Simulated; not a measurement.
**Simulated STM of Mo(110)-(2x1) missing row**

The cell holds 7 atoms: 7 Mo. Cell: a = 5.456 Å, b = 2.728 Å, c = 23.682 Å, α = 90.0°, β = 90.0°, γ = 70.5°. Vacuum lies along c.

```
method                                                                 : plane-wave DFT, PBE, built-in PAW; Tersoff-Hamann images (and 1 further level or step)
program                                                                : unnamed code
settings of one run                                                    : cutoff 420 eV, 12×24×1 k-mesh, Fermi-Dirac occupations, smearing width 0.05 eV, surface Mo(110)-(2x1) missing row, biases (-0.05, -0.4, -1.2, 0.05, 0.4, 1.2) V, heights (3.5) Å
cost                                                                   : 4 runs, 30 min in all on 2 threads of Arm Neoverse N1, shared host (the runs of this entry)
notes                                                                  : The program’s warnings: xc potential rough in thin density. Windows of 0.1 eV or less hold few states of the mesh, so their images are sensitive to sampling. The in-plane cell was held at the value typed in, not relaxed. Spin-orbit coupling is left out, which matters for the bands of elements this heavy.
work function                                                          : 3.66 eV
filled states, sample bias -0.05 V, setpoint the mean density at 3.5 Å : corrugation 0.66 Å, highest 1.4 Å off the nearest upper atom (Mo)
filled states, sample bias -0.4 V, setpoint the mean density at 3.5 Å  : corrugation 0.78 Å, highest 1.4 Å off the nearest upper atom (Mo)
filled states, sample bias -1.2 V, setpoint the mean density at 3.5 Å  : corrugation 0.79 Å, highest 1.4 Å off the nearest upper atom (Mo)
empty states, sample bias +0.05 V, setpoint the mean density at 3.5 Å  : corrugation 0.63 Å, highest 1.4 Å off the nearest upper atom (Mo)
empty states, sample bias +0.4 V, setpoint the mean density at 3.5 Å   : corrugation 0.71 Å, highest 1.4 Å off the nearest upper atom (Mo)
empty states, sample bias +1.2 V, setpoint the mean density at 3.5 Å   : corrugation 0.82 Å, highest 1.4 Å off the nearest upper atom (Mo)
```

The bright spots lie over a site between the upper atoms in the filled states and over a site between the upper atoms in the empty states, with corrugations from 0.63 to 0.82 Å. Between 3 and 5 Å the density falls as exp(−2κz) with κ from 0.91 to 1.09 Å⁻¹, so the current drops by a factor of 6.1 to 8.8 per ångström.

[Logs are printed without paths, hosts, clocks, repeated set-up lines and the standing remarks that a program may print on its own settings, such as how far it seeks lower states.]

[Hosts, paths, dates, database ids (printed as entryN), source tags and the programs' standing remarks are cut or masked in the printed files.]
